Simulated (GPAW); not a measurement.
# S K-edge XANES of a VS2 monolayer

Aim: the polarisation-dependent near-edge structure of a VS2 monolayer.

Main program and level: GPAW 26.7.0; X-ray absorption from dipole matrix elements to empty bands, plane-wave PAW PBE.

### 1. The starting structure

The cell holds 21 atoms: 7 V and 14 S. Cell: a = 8.387 Å, b = 8.387 Å, c = 12.570 Å, α = 90.0°, β = 90.0°, γ = 120.0°. It derives from VS2. 21-site supercell of VS2 monolayer. Vacuum lies along c.

### 2. Relaxation

Bond lengths around the absorber set the edge shape, so the atoms are relaxed before any spectrum.

The input, relax.py:

```python
import numpy as np
from ase import Atoms
from ase.parallel import parprint, paropen
from gpaw import GPAW, PW, FermiDirac, Mixer, MixerDif, setup_paths
from ase.optimize import BFGS

atoms = Atoms('V7S14',
    cell=[[-7.925, 2.74530053, 0],
     [1.585, -8.23590159, 0],
     [0, 0, 12.57]],
    scaled_positions=[[0, 0, 0.5],
     [0.4285714, 0.1428571, 0.5],
     [0.8571429, 0.2857143, 0.5],
     [0.2857143, 0.4285714, 0.5],
     [0.7142857, 0.5714286, 0.5],
     [0.1428571, 0.7142857, 0.5],
     [0.5714286, 0.8571429, 0.5],
     [0.7619048, 0.8095238, 0.6181384],
     [0.1904762, 0.952381, 0.6181384],
     [0.6190476, 0.0952381, 0.6181384],
     [0.047619, 0.2380952, 0.6181384],
     [0.4761905, 0.3809524, 0.6181384],
     [0.9047619, 0.5238095, 0.6181384],
     [0.3333333, 0.6666667, 0.6181384],
     [0.7619048, 0.8095238, 0.3818616],
     [0.1904762, 0.952381, 0.3818616],
     [0.6190476, 0.0952381, 0.3818616],
     [0.047619, 0.2380952, 0.3818616],
     [0.4761905, 0.3809524, 0.3818616],
     [0.9047619, 0.5238095, 0.3818616],
     [0.3333333, 0.6666667, 0.3818616]],
    pbc=True)
atoms.calc = GPAW(legacy_gpaw=True, mode=PW(400, force_complex_dtype=True), xc='PBE', setups={},
    kpts={'size': (2, 2, 1), 'gamma': True}, occupations=FermiDirac(0.08),
    charge=0, mixer=Mixer(0.05, 8, 50), maxiter=150,
    convergence={'density': 0.0001, 'eigenstates': 1e-6}, txt='relax.txt')
steps = []
opt = BFGS(atoms, logfile='-')
opt.attach(lambda: steps.append([atoms.get_potential_energy(), float(np.linalg.norm(atoms.get_forces(), axis=1).max())]))
done = opt.run(fmax=0.06, steps=35)
out = dict(done=bool(done), steps=steps, frac=atoms.get_scaled_positions().tolist())
import json
with paropen('out.json', 'w') as f:
    json.dump(out, f)
```

The run is started by

```console
$ OMP_NUM_THREADS=1 mpirun -n 4 gpaw python relax.py
```

Numbers of over 12 decimals in the logs are rounded to 6 here.

Output:

```text
Input parameters:
  convergence: {density: 0.0001,
                eigenstates: 1e-06}
  kpts: {gamma: True,
         size: (2, 2, 1)}
  maxiter: 150
  mixer: {backend: pulay,
          beta: 0.05,
          method: separate,
          nmaxold: 8,
          weight: 50}
  mode: {ecut: 400.0,
         force_complex_dtype: True,
         name: pw}
  occupations: {fixmagmom: False,
                name: fermi-dirac,
[...]
1    88      0.02159    0.14144

Fermi level: -0.18446

No gap
No difference between direct/indirect transitions

Forces in eV/Ang:
  0 V    -0.00000    0.00000    0.00000
  1 V    -0.00009   -0.00000    0.00000
  2 V     0.00005   -0.00008    0.00000
  3 V     0.00007   -0.00041    0.00000
[...]
19 S     0.00096    0.00057   -0.04965
 20 S     0.00000   -0.00000   -0.04749
Step     Time          Energy          fmax
BFGS:    0 22:16:37     -134.891327        0.049663
[key lines of the parts left out:]
Converged after 17 iterations.
Dipole moment: (18.281455, -21.109606, 0.000000) |e|*Ang
Free energy:   -134.891327
```

Wall time 38 s (4 MPI ranks of Arm Neoverse V1, shared host); peak memory 0.34 GiB; 2.6 min of CPU time.

The forces of the start geometry were already under the goal, so no step was taken.

### 3. Ground state of the crystal

A plain self-consistent run shows whether there is a gap, which decides the set-up of the core-hole run.

The input, scf.py:

```python
import numpy as np
from ase import Atoms
from ase.parallel import parprint, paropen
from gpaw import GPAW, PW, FermiDirac, Mixer, MixerDif, setup_paths
from gpaw.test import gen
setup_paths.insert(0, '.')
gen('S', name='nch1s', xcname='PBE', corehole=(1, 0, 0), write_xml=True)
from gpaw.mpi import world
world.barrier()

atoms = Atoms('V7S14',
    cell=[[-7.925, 2.74530053, 0],
     [1.585, -8.23590159, 0],
     [0, 0, 12.57]],
    scaled_positions=[[0, 0, 0.5],
     [0.4285714, 0.1428571, 0.5],
     [0.8571429, 0.2857143, 0.5],
     [0.2857143, 0.4285714, 0.5],
     [0.7142857, 0.5714286, 0.5],
     [0.1428571, 0.7142857, 0.5],
     [0.5714286, 0.8571429, 0.5],
     [0.7619048, 0.8095238, 0.6181384],
     [0.1904762, 0.952381, 0.6181384],
     [0.6190476, 0.0952381, 0.6181384],
     [0.047619, 0.2380952, 0.6181384],
     [0.4761905, 0.3809524, 0.6181384],
     [0.9047619, 0.5238095, 0.6181384],
     [0.3333333, 0.6666667, 0.6181384],
     [0.7619048, 0.8095238, 0.3818616],
     [0.1904762, 0.952381, 0.3818616],
     [0.6190476, 0.0952381, 0.3818616],
     [0.047619, 0.2380952, 0.3818616],
     [0.4761905, 0.3809524, 0.3818616],
     [0.9047619, 0.5238095, 0.3818616],
     [0.3333333, 0.6666667, 0.3818616]],
    pbc=True)
atoms.calc = calc = GPAW(legacy_gpaw=True, mode=PW(400, force_complex_dtype=True), xc='PBE', setups={7: 'nch1s'},
    kpts={'size': (2, 2, 1), 'gamma': True}, occupations=FermiDirac(0.05),
    charge=0, mixer=Mixer(0.05, 8, 50), maxiter=150,
    convergence={'density': 0.0001, 'eigenstates': 1e-6}, txt='scf.txt')
energy = atoms.get_potential_energy() + calc.get_reference_energy()
ef = calc.get_fermi_level()
out = dict(energy=energy, fermi=ef, forces=atoms.get_forces().tolist())
parprint(f'all-electron energy {energy:.4f} eV, Fermi level {ef:.4f} eV')
ev = np.array([[calc.get_eigenvalues(k, s) for k in range(len(calc.get_ibz_k_points()))] for s in range(calc.get_number_of_spins())])
out['homo'], out['lumo'], out['counts'] = ev[ev < ef].max(), ev[ev > ef].min(), sorted(set((ev < ef).sum((0, 2)).tolist()))
out['filled'] = (ev[:, 0] < ef).sum(1).tolist()
import json
with paropen('out.json', 'w') as f:
    json.dump(out, f)
```

The run is started by

```console
$ OMP_NUM_THREADS=1 mpirun -n 4 gpaw python scf.py
```

Output:

```text
Input parameters:
  convergence: {density: 0.0001,
                eigenstates: 1e-06}
  kpts: {gamma: True,
         size: (2, 2, 1)}
  maxiter: 150
  mixer: {backend: pulay,
          beta: 0.05,
          method: separate,
          nmaxold: 8,
          weight: 50}
  mode: {ecut: 400.0,
         force_complex_dtype: True,
         name: pw}
  occupations: {fixmagmom: False,
                name: fermi-dirac,
                width: 0.05}
  setups: {7: nch1s}
  xc: PBE

Initialize ...

[... PAW data sets ...]

Reference energy: -332750.147802  # eV

Spin-paired calculation

[... convergence settings ...]
Symmetries present (total): 1
  [... symmetry matrices ...]

4 k-points: 2 x 2 x 1 Monkhorst-Pack grid + [1/4,1/4,0.000000]
4 k-points in the irreducible part of the Brillouin zone
       k-points in crystal coordinates                weights
   0:     0.00000000    0.00000000    0.00000000          1/4
   1:     0.00000000    0.50000000    0.00000000          1/4
   2:     0.50000000    0.00000000    0.00000000          1/4
   3:     0.50000000    0.50000000    0.00000000          1/4

Wave functions: Plane wave expansion
  Cutoff energy: 400.000 eV
  Number of coefficients (min, max): 13907, 13962
  Pulay-stress correction: 0.000000 eV/Ang^3 (de/decut=0.000000)
  Using FFTW library
  Wavefunction extrapolation:
    Improved wavefunction reuse through dual PAW basis

Occupation numbers: Fermi-Dirac:
  width: 0.0500  # eV

Eigensolver
   Davidson(niter=2)

Densities:
  Coarse grid: 40*40*60 grid
  Fine grid: 80*80*120 grid
  Total Charge: 0.000000

Density mixing:
  Method: separate
  Backend: pulay
  Linear mixing parameter: 0.05
  old densities: 8
  Width of damping distribution: 1.1
  Damping of long wavelength oscillations: 50

[... Hamiltonian set-up ...]
Number of atoms: 21
Number of atomic orbitals: 147
Number of bands in calculation: 109
Number of valence electrons: 175
Bands to converge: occupied

... initialized

Initializing position-dependent things.

Density initialized from atomic densities
Creating initial wave functions:
  109 bands from LCAO basis set

                S

           SV     S V     SV
             S      S
              V S     V
                      S
           S    V S     V S
             S      S

                      S

Atomic positions and initial magnetic moments

Positions:
   0 V      0.000000    0.000000    6.285000    ( 0.0000,  0.0000,  0.0000)
   1 V     -3.170000    0.000000    6.285000    ( 0.0000,  0.0000,  0.0000)
   2 V     -6.340000    0.000000    6.285000    ( 0.0000,  0.0000,  0.0000)
   3 V     -1.585000   -2.745300    6.285000    ( 0.0000,  0.0000,  0.0000)
   4 V     -4.755000   -2.745301    6.285000    ( 0.0000,  0.0000,  0.0000)
   5 V      0.000000   -5.490601    6.285000    ( 0.0000,  0.0000,  0.0000)
   6 V     -3.170000   -5.490601    6.285000    ( 0.0000,  0.0000,  0.0000)
[...]
18 S     -3.170000   -1.830200    4.800000    ( 0.0000,  0.0000,  0.0000)
  19 S     -6.340000   -1.830200    4.800000    ( 0.0000,  0.0000,  0.0000)
  20 S     -1.585000   -4.575501    4.800000    ( 0.0000,  0.0000,  0.0000)

Unit cell:
           periodic     x           y           z      points  spacing
  1. axis:    yes   -7.925000    2.745301    0.000000    40     0.1816
  2. axis:    yes    1.585000   -8.235902    0.000000    40     0.1816
  3. axis:    yes    0.000000    0.000000   12.570000    60     0.2095

  Lengths:   8.387032   8.387032  12.570000
  Angles:   90.000000  90.000000 120.000000

Effective grid spacing dv^(1/3) = 0.1998

iter:   1  -137.123570
iter:   2  -137.474264   -0.26  -1.28
iter:   3  -136.594533   -1.02  -1.29
iter:   4  -134.935242   -1.10  -1.33
iter:   5  -135.259798   -1.00  -1.50
iter:   6  -135.173803   -1.83  -1.71
iter:   7  -134.752950   -1.84  -1.85
iter:   8  -134.759425   -2.79  -2.51
iter:   9  -134.766140c  -3.45  -2.55
iter:  10  -134.756994c  -3.04  -2.54
iter:  11  -134.757508c  -3.89  -3.25
iter:  12  -134.756821c  -4.50  -3.17
iter:  13  -134.756425c  -4.59  -3.28
iter:  14  -134.756753c  -4.16  -3.55
iter:  15  -134.756358c  -4.71  -3.37
iter:  16  -134.756365c  -5.40  -4.35c
iter:  17  -134.756370c  -5.94  -4.37c
iter:  18  -134.756387c  -5.87  -4.40c
iter:  19  -134.756369c  -6.00  -4.14c
iter:  20  -134.756370c  -6.81c -4.49c

Converged after 20 iterations.

Dipole moment: (18.281292, -21.109376, -0.000000) |e|*Ang

Energy contributions relative to reference atoms: (reference = -332750.147802)

Kinetic:        +61.374728
Potential:      -78.091798
External:        +0.000000
XC:            -119.565453
Entropy (-ST):   -0.098142
Local:           +1.575223
SIC:             +0.000000
--------------------------
Free energy:   -134.805441
Extrapolated:  -134.756370

Showing only first 2 kpts
 Kpt  Band  Eigenvalues  Occupancy
  0    85     -0.29536    1.69596
  0    86     -0.29536    1.69595
  0    87     -0.29535    1.69593
  0    88     -0.29535    1.69593

  1    85     -0.39418    1.95152
  1    86     -0.39417    1.95152
  1    87      0.02239    0.01921
  1    88      0.02239    0.01920

Fermi level: -0.20941

No gap
No difference between direct/indirect transitions

Forces in eV/Ang:
  0 V     0.00029   -0.00029    0.00000
  1 V     0.00023   -0.00083    0.00000
  2 V    -0.00031    0.00005    0.00000
  3 V    -0.00046    0.00102    0.00000
  4 V     0.00008    0.00046    0.00000
  5 V     0.00083    0.00006    0.00000
  6 V    -0.00066   -0.00058    0.00000
[...]
18 S     0.00087    0.00005   -0.00521
 19 S    -0.00139   -0.00085   -0.00603
 20 S     0.00015   -0.00096   -0.00906
Scalar-relativistic atomic PBE calculation for S (Sulfur, Z=16)
Core hole in 1s state (1s occupation: 2.0)
450 radial gridpoints.
|------------------------------------------------|
|------------------------------------------------|
[... the atom generator's iteration count ...]

Energy contributions:
-------------------------
Kinetic:     +400.475044
XC:           -25.464799
Potential:   -774.020431
-------------------------
Total:       -399.010186

state      eigenvalue         ekin         rmax
-----------------------------------------------
1s^2.0 :   -88.400017   122.217219        0.063
2s^2.0 :    -7.779192    18.562705        0.388
2p^6.0 :    -5.751522    17.633089        0.326
3s^2.0 :    -0.634076     2.729428        1.412
3p^4.0 :    -0.257545     1.914451        1.605
-----------------------------------------------
(units: Bohr and Hartree)

Generating PAW setup
Kinetic energy of the core from tauc = 388.45302198035
Cutoffs:
rc(s)=1.840
rc(p)=1.850
rc(d)=1.700
rc(vbar)=1.720
rc(comp)=1.430
rc(nct)=1.850

Kinetic energy of the core states: 387.358382
Charge: 0.0
Core electrons: 10.0
Valence electrons: 6.0
Pseudo-core charge: 0.058697
Shape function alpha=4.890
Pseudo-electron charge 6.443685
state    eigenvalue         norm
--------------------------------
3s(2) :    -0.634076     1.192540
*s    :     0.365924
3p(4) :    -0.257545     0.999977
*p    :     0.742455
*d    :     0.000000
--------------------------------

Diagonalizing with gridspacing h=0.050

state   all-electron     PAW
-------------------------------
3s:      -0.634076    -0.634693
3p:      -0.257545    -0.257957
*d:                    0.042231
*f:                    0.074234
-------------------------------
all-electron energy -332884.9042 eV, Fermi level -0.2094 eV
```

It took 77 s on 4 MPI ranks; peak memory 0.49 GiB; 5.1 min of CPU time.

The mesh shows no gap, so the system is treated as a metal and the core electron is put at the Fermi level (neutral cell).

### 4. Reference energy of the cell

The photon energy needs a difference of total energies, so the cell and mesh of the coming hole run are first run without a hole.

scf.py, as its differences from that of step 3:

```diff
@@ -37,3 +37,3 @@
 atoms.calc = calc = GPAW(legacy_gpaw=True, mode=PW(400, force_complex_dtype=True), xc='PBE', setups={7: 'nch1s'},
-    kpts={'size': (2, 2, 1), 'gamma': True}, occupations=FermiDirac(0.05),
+    kpts={'size': (2, 2, 1), 'gamma': True}, occupations=FermiDirac(0.1),
     charge=0, mixer=Mixer(0.05, 8, 50), maxiter=150,
```

Output:

```text
Input parameters:
  convergence: {density: 0.0001,
                eigenstates: 1e-06}
  kpts: {gamma: True,
         size: (2, 2, 1)}
  maxiter: 150
  mixer: {backend: pulay,
          beta: 0.05,
          method: separate,
          nmaxold: 8,
          weight: 50}
  mode: {ecut: 400.0,
         force_complex_dtype: True,
         name: pw}
  occupations: {fixmagmom: False,
                name: fermi-dirac,
[...]
3s(2) :    -0.634076     1.192540
*s    :     0.365924
3p(4) :    -0.257545     0.999977
*p    :     0.742455
*d    :     0.000000
--------------------------------

Diagonalizing with gridspacing h=0.050

state   all-electron     PAW
-------------------------------
3s:      -0.634076    -0.634693
3p:      -0.257545    -0.257957
*d:                    0.042231
*f:                    0.074234
-------------------------------
all-electron energy -332884.8766 eV, Fermi level -0.1781 eV
[key lines of the parts left out:]
Converged after 18 iterations.
Dipole moment: (18.281483, -21.109616, -0.000000) |e|*Ang
Free energy:   -134.979959
Fermi level: -0.17808
```

It took 69 s on 4 MPI ranks; peak memory 0.49 GiB; 4.6 min of CPU time.

Reference energy: -332884.877 eV with the cores included.

(Part 1 of 3 ends here.)

[Banner, clock and machine lines of the logs are left out without a mark of their own.]

[Logs are printed without paths, hosts, clocks, repeated set-up lines and the standing remarks that a program may print on its own settings, such as how far it seeks lower states.]

[Hosts, paths, dates, database ids (printed as entryN), source tags and the programs' standing remarks are cut or masked in the printed files.]

[Lists of maxima count a maximum above −3 eV only where it reaches 4 % of the highest in the window and stands out from its surroundings by 2 % of it (1.5 % where it reaches 55 %); shoulders and weaker maxima are passed over, and of the rest the first, up to two pre-edge ones and the few strongest are named.]
